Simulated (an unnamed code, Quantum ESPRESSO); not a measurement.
# Mode couplings of HfCo (Pm-3m) in a second program, part 2 of 7

Each step names its level of theory.

So far. Step 2 (Relaxing cell and atoms): The largest force is now zero by symmetry and the largest stress component 0.0059 GPa. Step 3 (Second program, ground state): With these potentials, mesh and smearing the cell is at 0.23 GPa. The relaxed cell has a = 3.109 Å (conventional setting).

**4. Phonons and couplings with ph.x: Methfessel–Paxton smearing of 0.2 eV**

Level of this step: DFT PBEsol, scalar-relativistic, plane waves, GBRV ultrasoft pseudopotentials (Quantum ESPRESSO).

ph.x gives each mode's frequency and linewidth; λ of a mode follows from Gaussian double-delta sums over the k mesh, here at four widths.

The input, ph.in:

```
phonons and couplings
 &inputph
    prefix='x',
    outdir='./tmp',
    tr2_ph=1.0d-15,
    fildyn='x.dyn',
    fildvscf='dvscf',
    ldisp=.true.,
    nq1=2,
    nq2=2,
    nq3=2,
    electron_phonon='simple',
    el_ph_ngauss=0,
    el_ph_sigma=0.00734986,
    el_ph_nsigma=4,
    alpha_mix(1)=0.5,
    amass(1)=178.49,
    amass(2)=58.9332,
 /
```

Command:

```sh
OMP_NUM_THREADS=1 mpirun -n 4 ph.x -nk 4 -in ph.in > ph.x.log
```

Log:

```text
[banner, memory and clock lines left out]
Program PHONON v.7.5

     ./tmp/x.save/

     IMPORTANT: XC functional enforced from input :
     Exchange-correlation= PBESOL
                           (   1   4  10   8   0   0   0)
     Any further DFT definition will be discarded
     Please, verify this is what you really want

     G-vector sticks info

     Check: negative core charge=   -0.000009

     negative rho (up, down):  1.122E-01 0.000E+00
     Reading collected, re-writing distributed wavefunctions in ./tmp/

     Dynamical matrices for ( 2, 2, 2)  uniform grid of q-points
     (   4 q-points):
       N         xq(1)         xq(2)         xq(3)
       1   0.000000000   0.000000000   0.000000000
       2   0.000000000   0.000000000  -0.500000000
       3   0.000000000  -0.500000000  -0.500000000
       4  -0.500000000  -0.500000000  -0.500000000

     Number and degeneracy of irreps per q-point
       N         xq(1)         xq(2)         xq(3)   N irreps
       1   0.000000000   0.000000000   0.000000000       2
        3   3
       2   0.000000000   0.000000000  -0.500000000       4
        1   2   1   2
       3   0.000000000  -0.500000000  -0.500000000       4
        1   1   2   2
       4  -0.500000000  -0.500000000  -0.500000000       2
        3   3

     Saving dvscf to file. Distribute only q points, not irreducible representations.

     Calculation of q =    0.0000000   0.0000000   0.0000000

     phonons and couplings

     bravais-lattice index     =            1
     lattice parameter (alat)  =       5.8745  a.u.
     unit-cell volume          =     202.7263 (a.u.)^3
     number of atoms/cell      =            2
     number of atomic types    =            2
     kinetic-energy cut-off    =      52.0000  Ry
     charge density cut-off    =     416.0000  Ry
     convergence threshold     =      1.0E-15
     beta                      =       0.5000
     number of iterations used =            4
     Exchange-correlation= PBESOL
                           (   1   4  10   8   0   0   0)

     celldm(1)=    5.87449  celldm(2)=    0.00000  celldm(3)=    0.00000
     celldm(4)=    0.00000  celldm(5)=    0.00000  celldm(6)=    0.00000

     crystal axes: (cart. coord. in units of alat)
               a(1) = (  1.0000  0.0000  0.0000 )
               a(2) = (  0.0000  1.0000  0.0000 )
               a(3) = (  0.0000  0.0000  1.0000 )

     reciprocal axes: (cart. coord. in units 2 pi/alat)
               b(1) = (  1.0000  0.0000  0.0000 )
               b(2) = (  0.0000  1.0000  0.0000 )
               b(3) = (  0.0000  0.0000  1.0000 )

     Atoms inside the unit cell:

     Cartesian axes

     site n.  atom      mass           positions (alat units)
        1  Hf    178.4900   tau(    1) = (    0.50000    0.50000    0.50000  )
        2  Co     58.9332   tau(    2) = (    0.00000    0.00000    0.00000  )

     Computing dynamical matrix for
                    q = (   0.0000000   0.0000000   0.0000000 )

     49 Sym.Ops. (with q -> -q+G )

     G cutoff =  363.6416  (  28991 G-vectors)     FFT grid: ( 40, 40, 40)
     G cutoff =  181.8208  (  10251 G-vectors)  smooth grid: ( 27, 27, 27)

     number of k points=    20  Methfessel-Paxton smearing, width (Ry)=  0.0147

     PseudoPot. # 1 for Hf read from file:
     ./pseudo/Hf.upf
     Pseudo is Ultrasoft + core correction, Zval = 12.0
     Using radial grid of  921 points,  8 beta functions with:
                l(1) =   0
                l(2) =   0
                l(3) =   0
                l(4) =   1
                l(5) =   1
                l(6) =   2
                l(7) =   2
                l(8) =   3
     Q(r) pseudized with  6 coefficients,  rinner =    1.200   1.200   1.200
                                                       1.200   1.200   1.200
                                                       1.200

     PseudoPot. # 2 for Co read from file:
     ./pseudo/Co.upf
     Pseudo is Ultrasoft + core correction, Zval = 17.0
     Using radial grid of  863 points,  6 beta functions with:
                l(1) =   0
                l(2) =   0
                l(3) =   1
                l(4) =   1
                l(5) =   2
                l(6) =   2
     Q(r) pseudized with  8 coefficients,  rinner =    1.200   1.200   1.200
                                                       1.200   1.200

     Mode symmetry, O_h (m-3m)  point group:

     Atomic displacements:
     There are    2 irreducible representations

     Representation     1      3 modes -  To be done

     Representation     2      3 modes -  To be done

     Alpha used in Ewald sum =   2.8000

     negative rho (up, down):  1.122E-01 0.000E+00

     Representation #   1 modes #   1   2   3

     Self-consistent Calculation

     Pert. #  1: Fermi energy shift (Ry) =     0.0000E+00     0.0000E+00
     Pert. #  2: Fermi energy shift (Ry) =     0.0000E+00     0.0000E+00
     Pert. #  3: Fermi energy shift (Ry) =     0.0000E+00     0.0000E+00

      thresh= 1.000E-02 alpha_mix =  0.500 |ddv_scf|^2 =  1.204E-05

     Pert. #  1: Fermi energy shift (Ry) =     0.0000E+00     0.0000E+00
     Pert. #  2: Fermi energy shift (Ry) =     0.0000E+00     0.0000E+00
     Pert. #  3: Fermi energy shift (Ry) =     0.0000E+00     0.0000E+00

      thresh= 3.470E-04 alpha_mix =  0.500 |ddv_scf|^2 =  2.990E-07

     Pert. #  1: Fermi energy shift (Ry) =     0.0000E+00     0.0000E+00
     Pert. #  2: Fermi energy shift (Ry) =     0.0000E+00     0.0000E+00
     Pert. #  3: Fermi energy shift (Ry) =     0.0000E+00     0.0000E+00

      thresh= 5.468E-05 alpha_mix =  0.500 |ddv_scf|^2 =  1.812E-08

     Pert. #  1: Fermi energy shift (Ry) =     0.0000E+00     0.0000E+00
     Pert. #  2: Fermi energy shift (Ry) =     0.0000E+00     0.0000E+00
     Pert. #  3: Fermi energy shift (Ry) =     0.0000E+00     0.0000E+00

      thresh= 1.346E-05 alpha_mix =  0.500 |ddv_scf|^2 =  1.869E-10

     Pert. #  1: Fermi energy shift (Ry) =     0.0000E+00     0.0000E+00
     Pert. #  2: Fermi energy shift (Ry) =     0.0000E+00     0.0000E+00
     Pert. #  3: Fermi energy shift (Ry) =     0.0000E+00     0.0000E+00

      thresh= 1.367E-06 alpha_mix =  0.500 |ddv_scf|^2 =  2.895E-12

     Pert. #  1: Fermi energy shift (Ry) =     0.0000E+00     0.0000E+00
[...]
thresh= 1.702E-07 alpha_mix =  0.500 |ddv_scf|^2 =  6.308E-14

[...]
thresh= 2.512E-08 alpha_mix =  0.500 |ddv_scf|^2 =  9.189E-15

[...]
thresh= 9.586E-09 alpha_mix =  0.500 |ddv_scf|^2 =  2.797E-17

     End of self-consistent calculation

     Convergence has been achieved

     Representation #   2 modes #   4   5   6

[...]
k = 0.1667 0.1667 0.3333 (  1275 PWs)   bands (ev):

[...]
k = 0.1667 0.1667-0.5000 (  1280 PWs)   bands (ev):

[...]
k = 0.1667 0.3333 0.3333 (  1279 PWs)   bands (ev):

[...]
k =-0.3333-0.1667-0.1667 (  1275 PWs)   bands (ev):

[...]
k = 0.1667 0.3333-0.5000 (  1288 PWs)   bands (ev):

[...]
k =-0.3333-0.1667-1.0000 (  1279 PWs)   bands (ev):

[...]
k = 0.1667-0.5000-0.5000 (  1284 PWs)   bands (ev):

[...]
k =-0.3333-1.0000-1.0000 (  1310 PWs)   bands (ev):

[...]
k = 0.3333 0.3333 0.3333 (  1277 PWs)   bands (ev):

[...]
k =-0.1667-0.1667-0.1667 (  1298 PWs)   bands (ev):

[...]
k = 0.3333 0.3333-0.5000 (  1282 PWs)   bands (ev):

[...]
k =-0.1667-0.1667-1.0000 (  1295 PWs)   bands (ev):

[...]
k = 0.3333-0.5000-0.5000 (  1304 PWs)   bands (ev):

[...]
k =-0.1667-1.0000-1.0000 (  1289 PWs)   bands (ev):

[...]
9.9574  14.0589  14.1062  16.3134  16.3134  16.4226  18.5933  19.0055
    21.6498  21.6498  23.1960  24.4969  28.0161  28.0161  32.3348  34.6022

          k =-0.5000-0.5000-0.5000 (  1328 PWs)   bands (ev):

   -76.7829 -43.9384 -40.2337 -40.2337 -40.2337 -12.9192 -12.9192 -12.9192
    15.1310  15.1310  15.1310  15.7043  15.7043  15.7043  17.1707  17.1707
    22.7665  24.9245  24.9245  26.1643  26.1643  26.1643  29.3441  32.4211

          k =-1.0000-1.0000-1.0000 (  1309 PWs)   bands (ev):

   -76.7854 -44.0188 -40.2217 -40.2217 -40.2217 -12.4995 -12.4995 -12.4995
     9.3510  13.7824  13.7824  16.3380  16.3380  16.3380  18.9310  18.9310
    23.3190  23.3190  23.3190  25.9269  25.9269  25.9269  34.2213  35.3431

     the Fermi energy is    17.6908 ev

     Writing config to output data dir ./tmp/_ph0/x.q_4/x.save/ :
     XML data file

     phonons and couplings

     bravais-lattice index     =            1
     lattice parameter (alat)  =       5.8745  a.u.
     unit-cell volume          =     202.7263 (a.u.)^3
     number of atoms/cell      =            2
     number of atomic types    =            2
     kinetic-energy cut-off    =      52.0000  Ry
     charge density cut-off    =     416.0000  Ry
     convergence threshold     =      1.0E-15
     beta                      =       0.5000
     number of iterations used =            4
     Exchange-correlation= PBESOL
                           (   1   4  10   8   0   0   0)

     celldm(1)=    5.87449  celldm(2)=    0.00000  celldm(3)=    0.00000
     celldm(4)=    0.00000  celldm(5)=    0.00000  celldm(6)=    0.00000

     crystal axes: (cart. coord. in units of alat)
               a(1) = (  1.0000  0.0000  0.0000 )
               a(2) = (  0.0000  1.0000  0.0000 )
               a(3) = (  0.0000  0.0000  1.0000 )

     reciprocal axes: (cart. coord. in units 2 pi/alat)
               b(1) = (  1.0000  0.0000  0.0000 )
               b(2) = (  0.0000  1.0000  0.0000 )
               b(3) = (  0.0000  0.0000  1.0000 )

     Atoms inside the unit cell:

     Cartesian axes

     site n.  atom      mass           positions (alat units)
        1  Hf    178.4900   tau(    1) = (    0.50000    0.50000    0.50000  )
        2  Co     58.9332   tau(    2) = (    0.00000    0.00000    0.00000  )

     Computing dynamical matrix for
                    q = (  -0.5000000  -0.5000000  -0.5000000 )

     49 Sym.Ops. (with q -> -q+G )

     G cutoff =  363.6416  (  28991 G-vectors)     FFT grid: ( 40, 40, 40)
     G cutoff =  181.8208  (  10251 G-vectors)  smooth grid: ( 27, 27, 27)

     number of k points=    40  Methfessel-Paxton smearing, width (Ry)=  0.0147

     PseudoPot. # 1 for Hf read from file:
     ./pseudo/Hf.upf
     Pseudo is Ultrasoft + core correction, Zval = 12.0
     Using radial grid of  921 points,  8 beta functions with:
[...]
l(7) =   2
                l(8) =   3
     Q(r) pseudized with  6 coefficients,  rinner =    1.200   1.200   1.200
                                                       1.200   1.200   1.200
                                                       1.200

     PseudoPot. # 2 for Co read from file:
     ./pseudo/Co.upf
     Pseudo is Ultrasoft + core correction, Zval = 17.0
     Using radial grid of  863 points,  6 beta functions with:
                l(1) =   0
                l(2) =   0
                l(3) =   1
                l(4) =   1
                l(5) =   2
                l(6) =   2
     Q(r) pseudized with  8 coefficients,  rinner =    1.200   1.200   1.200
                                                       1.200   1.200

     Mode symmetry, O_h (m-3m)  point group:

     Atomic displacements:
     There are    2 irreducible representations

     Representation     1      3 modes -  To be done

     Representation     2      3 modes -  To be done

     Alpha used in Ewald sum =   2.8000

     negative rho (up, down):  1.122E-01 0.000E+00

     Representation #   1 modes #   1   2   3

     Self-consistent Calculation

[...]
End of self-consistent calculation

     Convergence has been achieved

     Representation #   2 modes #   4   5   6

     Self-consistent Calculation

      thresh= 1.000E-02 alpha_mix =  0.500 |ddv_scf|^2 =  2.402E-05

      thresh= 4.901E-04 alpha_mix =  0.500 |ddv_scf|^2 =  8.743E-07

      thresh= 9.351E-05 alpha_mix =  0.500 |ddv_scf|^2 =  4.170E-08

      thresh= 2.042E-05 alpha_mix =  0.500 |ddv_scf|^2 =  1.364E-10

      thresh= 1.168E-06 alpha_mix =  0.500 |ddv_scf|^2 =  1.416E-12

      thresh= 1.190E-07 alpha_mix =  0.500 |ddv_scf|^2 =  1.447E-13

      thresh= 3.803E-08 alpha_mix =  0.500 |ddv_scf|^2 =  2.012E-15

      thresh= 4.486E-09 alpha_mix =  0.500 |ddv_scf|^2 =  9.630E-18

     End of self-consistent calculation

     Convergence has been achieved

     Number of q in the star =    1
     List of q in the star:
          1  -0.500000000  -0.500000000  -0.500000000

     Diagonalizing the dynamical matrix

     q = (   -0.500000000  -0.500000000  -0.500000000 )

 **************************************************************************
     freq (    1) =       3.417254 [THz] =     113.987329 [cm-1]
     freq (    2) =       3.417254 [THz] =     113.987329 [cm-1]
     freq (    3) =       3.417254 [THz] =     113.987329 [cm-1]
     freq (    4) =       4.818704 [THz] =     160.734680 [cm-1]
     freq (    5) =       4.818704 [THz] =     160.734680 [cm-1]
     freq (    6) =       4.818704 [THz] =     160.734680 [cm-1]
 **************************************************************************

     Mode symmetry, O_h (m-3m)  point group:

     freq (   1-   3) =        114.0  [cm-1]   --> T_1u G_15  G_4-
     freq (   4-   6) =        160.7  [cm-1]   --> T_2g G_25' G_5+

     Gaussian Broadening:   0.007 Ry, ngauss=   0
     DOS =  6.879370 states/spin/Ry/Unit Cell at Ef= 17.707373 eV
     double delta at Ef =109.229362
[...]
Gaussian Broadening:   0.015 Ry, ngauss=   0
     DOS =  8.716766 states/spin/Ry/Unit Cell at Ef= 17.719744 eV
     double delta at Ef =258.143925
[...]
Gaussian Broadening:   0.022 Ry, ngauss=   0
     DOS = 10.640015 states/spin/Ry/Unit Cell at Ef= 17.737041 eV
     double delta at Ef =262.046247
[...]
lambda(    5)=  0.0081   gamma=    1.91 GHz
     lambda(    6)=  0.0081   gamma=    1.91 GHz

     Gaussian Broadening:   0.029 Ry, ngauss=   0
     DOS = 11.922645 states/spin/Ry/Unit Cell at Ef= 17.742372 eV
     double delta at Ef =288.852028
     lambda(    1)=  0.2217   gamma=   29.48 GHz
     lambda(    2)=  0.2217   gamma=   29.48 GHz
     lambda(    3)=  0.2217   gamma=   29.48 GHz
     lambda(    4)=  0.0101   gamma=    2.67 GHz
     lambda(    5)=  0.0101   gamma=    2.67 GHz
     lambda(    6)=  0.0101   gamma=    2.67 GHz
```

Hardware: 4 MPI ranks of Arm Neoverse V2, shared host.

This step gave:

```yaml
highest_frequency_solved_or_plainly_interpolated: 199.8 cm⁻¹
omega_log_against_width: 15.02, 15.05, 14.88, 14.78 meV, at widths 0.1 to 0.4 eV
```

As ph.x prints them, no sum rule imposed; at the zone centre the sum is no linewidth. Double-delta sums:

| q1 | q2 | q3 | star | mode | omega (meV) | lambda_q, sigma 0.1 eV | lambda_q, sigma 0.2 eV | lambda_q, sigma 0.3 eV | lambda_q, sigma 0.4 eV | half width at sigma 0.2 (meV) |
| --- | --- | --- | --- | --- | --- | --- | --- | --- | --- | --- |
| 0 | 0 | 0 | 1 | 1 | -1.757 | 0 | 0 | 0 | 0 | 0 |
| 0 | 0 | 0 | 1 | 2 | -1.757 | 0 | 0 | 0 | 0 | 0 |
| 0 | 0 | 0 | 1 | 3 | -1.757 | 0 | 0 | 0 | 0 | 0 |
| 0 | 0 | 0 | 1 | 4 | 19.59 | 9.00e-4 | 0.022 | 0.0221 | 0.0207 | 0.017 |
| 0 | 0 | 0 | 1 | 5 | 19.59 | 9.00e-4 | 0.022 | 0.0221 | 0.0207 | 0.017 |
| 0 | 0 | 0 | 1 | 6 | 19.59 | 9.00e-4 | 0.022 | 0.0221 | 0.0207 | 0.017 |
| 0 | 0 | -0.5 | 3 | 1 | 9.383 | 8.00e-4 | 0.0354 | 0.0473 | 0.05 | 0.006245 |
| 0 | 0 | -0.5 | 3 | 2 | 9.383 | 8.00e-4 | 0.0354 | 0.0473 | 0.05 | 0.006245 |
| 0 | 0 | -0.5 | 3 | 3 | 16.36 | 0.0014 | 0.1179 | 0.1613 | 0.1695 | 0.06348 |
| 0 | 0 | -0.5 | 3 | 4 | 16.36 | 0.0014 | 0.1179 | 0.1613 | 0.1695 | 0.06348 |
| 0 | 0 | -0.5 | 3 | 5 | 23.63 | 2.00e-4 | 0.0088 | 0.0203 | 0.0322 | 0.009843 |
| 0 | 0 | -0.5 | 3 | 6 | 24.77 | 0.005 | 0.0399 | 0.0612 | 0.0728 | 0.0493 |
| 0 | -0.5 | -0.5 | 3 | 1 | 9.962 | 0 | 0.001 | 0.0114 | 0.0231 | 2.07e-4 |
| 0 | -0.5 | -0.5 | 3 | 2 | 13.15 | 0.031 | 0.1389 | 0.1332 | 0.1415 | 0.04835 |
| 0 | -0.5 | -0.5 | 3 | 3 | 13.15 | 0.031 | 0.1389 | 0.1332 | 0.1415 | 0.04835 |
| 0 | -0.5 | -0.5 | 3 | 4 | 13.31 | 0 | 0.0582 | 0.1667 | 0.2343 | 0.02076 |
| 0 | -0.5 | -0.5 | 3 | 5 | 20.06 | 0.0168 | 0.0728 | 0.0585 | 0.0523 | 0.05897 |
| 0 | -0.5 | -0.5 | 3 | 6 | 20.06 | 0.0168 | 0.0728 | 0.0585 | 0.0523 | 0.05897 |
| -0.5 | -0.5 | -0.5 | 1 | 1 | 14.13 | 0.0668 | 0.1306 | 0.1743 | 0.2217 | 0.05252 |
| -0.5 | -0.5 | -0.5 | 1 | 2 | 14.13 | 0.0668 | 0.1306 | 0.1743 | 0.2217 | 0.05252 |
| -0.5 | -0.5 | -0.5 | 1 | 3 | 14.13 | 0.0668 | 0.1306 | 0.1743 | 0.2217 | 0.05252 |
| -0.5 | -0.5 | -0.5 | 1 | 4 | 19.93 | 0.0018 | 0.0048 | 0.0081 | 0.0101 | 0.003846 |
| -0.5 | -0.5 | -0.5 | 1 | 5 | 19.93 | 0.0018 | 0.0048 | 0.0081 | 0.0101 | 0.003846 |
| -0.5 | -0.5 | -0.5 | 1 | 6 | 19.93 | 0.0018 | 0.0048 | 0.0081 | 0.0101 | 0.003846 |

Mean over the q mesh without its centre; few wavevectors enter, so none of the widths can be taken as converged. The coupling constant λ, lambda by Gaussian width:

| Gaussian width (eV) | coupling constant λ, lambda |
| --- | --- |
| 0.100 | 0.0745 |
| 0.200 | 0.417 |
| 0.300 | 0.532 |
| 0.400 | 0.609 |

λ runs from 0.0745 at 0.1 eV to 0.609 at 0.4 eV.

(Continued in part 3 of 7.)

[Logs are printed without paths, hosts, clocks, repeated set-up lines and the standing remarks that a program may print on its own settings, such as how far it seeks lower states.]

[Hosts, paths, dates, database ids (printed as entryN), source tags and the programs' standing remarks are cut or masked in the printed files.]
